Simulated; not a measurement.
Records of electronic-structure calculations.

### Simulated STM of Ir(110)-(3x1)-C, longbridge site

The cell holds 16 atoms: 15 Ir and 1 C. Its edges and angles: a = 3.840 Å, b = 8.146 Å, c = 23.531 Å, α = 90.0°, β = 90.0°, γ = 90.0°. Vacuum lies along c.

* method: plane-wave DFT, r2SCAN, built-in PAW; Tersoff-Hamann images (and 1 further level or step)
* program: unnamed code
* settings of one run: cutoff 500 eV, 16×8×1 k-mesh, Fermi-Dirac occupations, smearing width 0.05 eV, surface Ir(110)-(3x1)-C, longbridge site, biases (-0.2, -0.7, -1.5, 0.2, 0.7, 1.5) V, heights (3, 5) Å, PAW set soft 2
* cost: 4 runs, 12 min in all on 4 threads of AMD EPYC 9R14 (Zen 4), shared host (the runs of this entry)
* notes: The program’s warnings: xc potential rough in thin density. The in-plane cell was held at the value typed in, not relaxed. Spin-orbit coupling is left out, which matters for the bands of elements this heavy.
* work function: 5.22 eV
* filled states, sample bias -0.2 V, setpoint the mean density at 3 Å: corrugation 0.27 Å, highest 1.3 Å off the nearest upper atom (Ir)
* filled states, sample bias -0.2 V, setpoint the mean density at 5 Å: corrugation 0.19 Å, highest 1.3 Å off the nearest upper atom (Ir)
* filled states, sample bias -0.7 V, setpoint the mean density at 3 Å: corrugation 0.43 Å, highest over Ir
* filled states, sample bias -0.7 V, setpoint the mean density at 5 Å: corrugation 0.22 Å, highest over Ir
* filled states, sample bias -1.5 V, setpoint the mean density at 3 Å: corrugation 0.37 Å, highest over Ir
* filled states, sample bias -1.5 V, setpoint the mean density at 5 Å: corrugation 0.16 Å, highest over Ir
* empty states, sample bias +0.2 V, setpoint the mean density at 3 Å: corrugation 0.44 Å, highest 0.9 Å off the nearest upper atom (Ir)
* empty states, sample bias +0.2 V, setpoint the mean density at 5 Å: corrugation 0.33 Å, highest 1.3 Å off the nearest upper atom (Ir)
* empty states, sample bias +0.7 V, setpoint the mean density at 3 Å: corrugation 0.88 Å, highest 1.3 Å off the nearest upper atom (Ir)
* empty states, sample bias +0.7 V, setpoint the mean density at 5 Å: corrugation 0.79 Å, highest 1.3 Å off the nearest upper atom (Ir)
* empty states, sample bias +1.5 V, setpoint the mean density at 3 Å: corrugation 0.59 Å, highest over Ir
* empty states, sample bias +1.5 V, setpoint the mean density at 5 Å: corrugation 0.56 Å, highest 1.3 Å off the nearest upper atom (Ir)

The bright spots lie over a site between the upper atoms or, by bias and height, over Ir in the filled states and over a point to the side of Ir or, by bias and height, over a site between the upper atoms or, by bias and height, over Ir in the empty states, with corrugations from 0.16 to 0.88 Å. Between 3 and 5 Å the density falls as exp(−2κz) with κ from 1.21 to 1.34 Å⁻¹, so the current drops by a factor of 11 to 15 per ångström.

[Hosts, paths, dates, database ids (printed as entryN), source tags and the programs' standing remarks are cut or masked in the printed files.]
